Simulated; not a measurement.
# From PBE to G0W0: MoSSe/MoSSe (bilayer of trigonal-prismatic sheets), part 2 of 2

Wanted: the gap of MoSSe/MoSSe (bilayer of trigonal-prismatic sheets) with a many-body correction, and the time that it takes.

PBE, then G0W0 on it, plane waves, PAW. Known limits of the many-body steps: finite bands, screening cutoff and k mesh; no spin-orbit coupling in G0W0.

So far. Step 2 (The PBE band structure): Over mesh and path the gap is 0.866 eV, from k = Γ to k = (0.333, 0.333, 0.000). The least direct gap found is 1.117 eV, at k = (0.333, 0.333, 0.000). The program's warnings for this run: xc potential rough in thin density. Step 3 (One-shot GW): Over all 7 irreducible mesh points the G0W0 gap is 1.363 eV, from k = Γ to k = (0.167, 0.167, 0.000). The PBE gap of this run on the mesh is 0.867 eV.

### 4. Spin-orbit coupling

This run has two-component orbitals with spin-orbit coupling.

This step: DFT, PBE with spin-orbit coupling, plane waves, PAW; PAW set soft_1.

Input file input.yaml:

```yaml
crystal:
  lattice:
    - [3.2167932101, 0.0, 0.0]
    - [-1.6083966051, 2.7858246387, 0.0]
    - [0.0, 0.0, 42.0]
  atoms:
    - { symbol: Mo, position: [0.3333333333, 0.6666666667, 0.4289612056] }
    - { symbol: S, position: [0.6666666667, 0.3333333333, 0.4653944444] }
    - { symbol: Se, position: [0.6666666667, 0.3333333333, 0.3882719404] }
    - { symbol: Mo, position: [0.6666666667, 0.3333333333, 0.5752284647] }
    - { symbol: S, position: [0.0, 0.0, 0.6117280596] }
    - { symbol: Se, position: [0.0, 0.0, 0.5345905573] }
  periodic: [true, true, false]
kpoints:
  mp_grid: { grid: [9, 9, 1] }
  band_path:
    path: [[0.0, 0.0, 0.0], [0.5, 0.0, 0.0], [0.3333333333, 0.3333333333, 0.0]]
    npoints: 1
hamiltonian:
  xc: pbe
  pseudopotentials: { kind: paw_fr, paw: { folder: soft_1 } }
scf:
  occupations: { method: fermi_dirac, width: 0.02 }
  n_extra_bands: 12
magnetization:
  noncollinear: true
  spin_orbit: true
output:
  eigenvalues: true
```

The run is started by

```
$ dft run input.yaml --threads 4 --pin off --max-ram 17510MiB --backend cpu --events-out ev --progress --plain --runs-dir out
```

Numbers of over 12 decimals in the logs are rounded to 6 here.

The log of the run:

```text
[...]
non-collinear run that drives no moment, with spin-orbit: no starting moment large enough to seed its density (crystal.atoms[].spin), no starting occupations that ask for one, no magnetisation constraint and no magnetic field, so the semilocal B_xc is pinned to zero
Crystal: 6 atoms, lattice volume = 376.380 Å³
Basis set: ecut = 420 eV, 7473 PW (Γ)
Bands: 84, of which v1, the nominal top of the filled ones, is band 72 counted from 1 (71 counted from 0)
Symmetry: 6 space group operations + 6 with time reversal
[...]
k-points: 12 of 81 (time reversal used)
Projection manifold: j_resolved (fully-relativistic pseudo-atomic orbitals)
[...]
SCF iter   1: F=—  HF=-22664.090530 eV  |F-HF|=—  |Δ(HF+E_count)|=         —  Δρ=4.31e-2  dr2=1.09e1  dr2_m=0.00e0 (ungated)  ethr=3.10e-3  |M|=0.00e0 ∫|m|=0.00e0 μB  |m|>n=0.0e0 m-floor=0.0e0 τ_xc=0.0e0  β_m=0.30  ⟨swp⟩=11.9  Hψ=6523  notcnv=0
[...]
spin=Noncollinear: Resta preconditioning applied to the charge; magnetization (m_x, m_y, m_z) channels mix plain (no charge-response kernel on spin).
SCF iter   2: F=—  HF=-22662.046743 eV  |F-HF|=—  |Δ(HF+E_count)|=    2.04e0  Δρ=1.63e-2  dr2=1.51e0  dr2_m=0.00e0 (ungated)  ethr=3.10e-3  |M|=0.00e0 ∫|m|=0.00e0 μB  |m|>n=0.0e0 m-floor=0.0e0 τ_xc=0.0e0  β_m=0.32  ⟨swp⟩=4.3  Hψ=2408  notcnv=0  defer=72
[...]
SCF iter  14: F=-22661.661164 eV  HF=-22661.661164 eV  |F-HF|=1.87e-8  |Δ(HF+E_count)|=   6.85e-8  Δρ=2.52e-6  dr2=4.49e-8  dr2_m=0.00e0 (ungated)  ethr=1.39e-10  |M|=0.00e0 ∫|m|=0.00e0 μB  |m|>n=0.0e0 m-floor=0.0e0 τ_xc=0.0e0  ⟨swp⟩=16.2  Hψ=5507  notcnv=0
SCF 1 converged in 14 iterations: F = -22661.661164 eV  dr2 = 4.49e-8
[...]
SCF converged after 14 iterations
Magnetization: |M| = 0.0000 μB,  M = (+0.0000, +0.0000, +0.0000) μB
Absolute magnetization: 0.0000 μB (∫|m|)
  site 0: m = (+0.0000, +0.0000, +0.0000) μB, |m| = 0.0000 μB  (R = 0.99 Å)
  site 1: m = (+0.0000, +0.0000, +0.0000) μB, |m| = 0.0000 μB  (R = 0.99 Å)
  site 2: m = (+0.0000, +0.0000, +0.0000) μB, |m| = 0.0000 μB  (R = 1.04 Å)
  site 3: m = (+0.0000, +0.0000, +0.0000) μB, |m| = 0.0000 μB  (R = 0.99 Å)
  site 4: m = (+0.0000, +0.0000, +0.0000) μB, |m| = 0.0000 μB  (R = 0.99 Å)
  site 5: m = (+0.0000, +0.0000, +0.0000) μB, |m| = 0.0000 μB  (R = 1.04 Å)
Free energy (F): -22661.661164 eV
[...]
Internal energy: -22661.661164 eV  (E = F + TS)
E sigma→0 (E₀):  -22661.661164 eV
Fermi energy:    -4.672493 eV
[...]
--- Band table (eV; the first three rows and the last of 12) ---
  k-point 0: bands = [... 68 lower, -5.7334, -5.7334, -5.0929, -5.0929, -3.1078, -3.1078, -3.0212, -3.0212, ... 8 higher]
  k-point 1: bands = [... 68 lower, -5.7308, -5.7171, -5.3474, -5.3419, -3.3857, -3.3744, -3.1670, -3.1532, ... 8 higher]
  k-point 2: bands = [... 68 lower, -6.2728, -6.2643, -5.8985, -5.8810, -3.9645, -3.9348, -3.4604, -3.4427, ... 8 higher]
  k-point 11: bands = [... 68 lower, -5.9770, -5.8100, -5.4313, -5.2649, -4.2429, -4.2293, -3.6834, -3.6693, ... 8 higher]
```

Wall time 78 s (4 threads of Intel Xeon Platinum 8375C at 2.90GHz (Ice Lake), shared host); peak memory 2.6 GiB.

Numbers from this step:

| Item | Value |
| --- | --- |
| gap | 0.8500 eV |
| valence top at | Γ |
| conduction bottom at | K |
| least direct gap | 1.022 eV |
| cell height | 42 Å |
| thickness between outer atoms | 9.385 Å |
| ionisation potential (top face) | 5.750 eV |
| electron affinity (top face) | 4.900 eV |

Over mesh and listed points the gap is 0.850 eV, from k = Γ to k = (0.333, 0.333, 0.000). The least direct gap found is 1.022 eV, at k = (0.333, 0.333, 0.000). PBE+SOC against PBE: 0.850 − 0.866 = −0.016 eV, with the same mesh, set of files (read in its fully relativistic form for the spin-orbit run) and cutoff, and both edges at the same k points. The spin-orbit run sees mesh and listed points alone, so its gap is an upper bound: the coupling can move an edge off these points, the more so as this crystal has no centre of inversion, and the change over the zone, its sign included where it is small, is not known.

### 5. Side by side

Each gap is the least one over the points named; times are wall times on shared hosts, not benchmarks. A G0W0 time includes the run's own self-consistent start. Runs with listed points see these and the mesh alone, so an edge that moves elsewhere is missed. Rows marked * are further runs, not shown as steps, whose inputs differ from the G0W0 step on the same start in the columns given; solver thresholds can differ too.

| level | mesh | files, cutoff | bands summed, screening | points | gap (eV) | valence top | conduction bottom | least direct gap (eV) | time |
| --- | --- | --- | --- | --- | --- | --- | --- | --- | --- |
| PBE | 9×9×1 | soft_1 PAW, 420 eV | - | mesh and path | 0.866 | Γ | (0.333, 0.333, 0.000) | 1.117 | 15 s |
| PBE+SOC | 9×9×1 | soft_1 PAW, 420 eV | - | mesh and listed points | 0.850 | Γ | (0.333, 0.333, 0.000) | 1.022 | 78 s |
| G0W0@PBE* | 6×6×1 | soft_1 PAW, 420 eV | 260, 41 eV | all 7 irreducible mesh points | 1.312 | Γ | (0.167, 0.167, 0.000) | 1.701 | 2.6 min |
| G0W0@PBE | 6×6×1 | soft_1 PAW, 420 eV | 591, 75 eV | all 7 irreducible mesh points | 1.363 | Γ | (0.167, 0.167, 0.000) | 1.680 | 7.8 min |

### 6. Summary of results

```yaml
pbe_gap_over_mesh_and_path: 0.866 eV, from k = Γ to k = (0.333, 0.333, 0.000)
g0w0_pbe_gap_over_all_7_irreducible_mesh_points: 1.363 eV, from k = Γ to k = (0.167, 0.167, 0.000)
pbe_soc_gap_over_mesh_and_listed_points: 0.850 eV
gw_settings: 6×6×1 mesh, 555 empty bands, screening to 75 eV, PAW set soft_1 files
known_limits: finite bands, screening cutoff and k mesh; no spin-orbit coupling in G0W0
```

Over all 7 irreducible mesh points the G0W0 gap is 1.363 eV, from k = Γ to k = (0.167, 0.167, 0.000). The PBE gap of this run on the mesh is 0.867 eV. Other states bound it: the two that bound the G0W0 gap lie 0.902 eV apart in PBE, so state for state the correction is 1.363 − 0.902 = +0.461 eV, while gap against gap it is 1.363 − 0.867 = +0.496 eV. The valence state moves by −5.036 − (−5.102) = +0.066 eV and the conduction state by −3.673 − (−4.200) = +0.527 eV, on the run's own scale; with 260 bands the edge states move by +0.409 and +0.819 eV, so the split between the edges depends on the bands and cutoff. Both edges that PBE shows over mesh and path lie at k points where levels were corrected. G0W0 has the conduction bottom at another k point than that. Levels at other points were not corrected, so a lower G0W0 gap elsewhere in the zone is not ruled out. From 260 bands and 41 eV to 591 bands and 75 eV the gap moves by 1.363 − 1.312 = +0.051 eV; bands and screening cutoff rise together, so their parts are not told apart. Two runs can't test a law of convergence, so the limit is not known. PBE+SOC against PBE: 0.850 − 0.866 = −0.016 eV, with the same mesh, set of files (read in its fully relativistic form for the spin-orbit run) and cutoff, and both edges at the same k points. The spin-orbit run sees mesh and listed points alone, so its gap is an upper bound: the coupling can move an edge off these points, the more so as this crystal has no centre of inversion, and the change over the zone, its sign included where it is small, is not known. What spin-orbit coupling does to the G0W0 levels was not computed, so no sum with the G0W0 gap is formed. For the G0W0 step: the program's warnings for this run: metallic iterate. For the further run with 260 bands on the 6×6×1 mesh, the program warns: metallic iterate. The G0W0 runs are scalar-relativistic. No pair of G0W0 runs that differ in the mesh alone is shown (6×6×1 is a supercell whose nearest images lie 19 Å apart), so the error from the mesh is not known here. G0W0 is shown with one set of atomic data (soft_1 PAW), so the error from the files is not known here.

[Paths, hosts, dates, memory and timing lines, banners, echoed tables and standing remarks are left out of the program output.]

[Logs are printed without paths, hosts, clocks, repeated set-up lines and the standing remarks that a program may print on its own settings, such as how far it seeks lower states.]

[Runs of the session that timed out or met a known fault of the program may be left out.]

[Cells called generated may have been cut or substituted from an entry of the Crystallography Open Database or the Materials Project.]

[Hosts, paths, dates, database ids (printed as entryN), source tags and the programs' standing remarks are cut or masked in the printed files.]
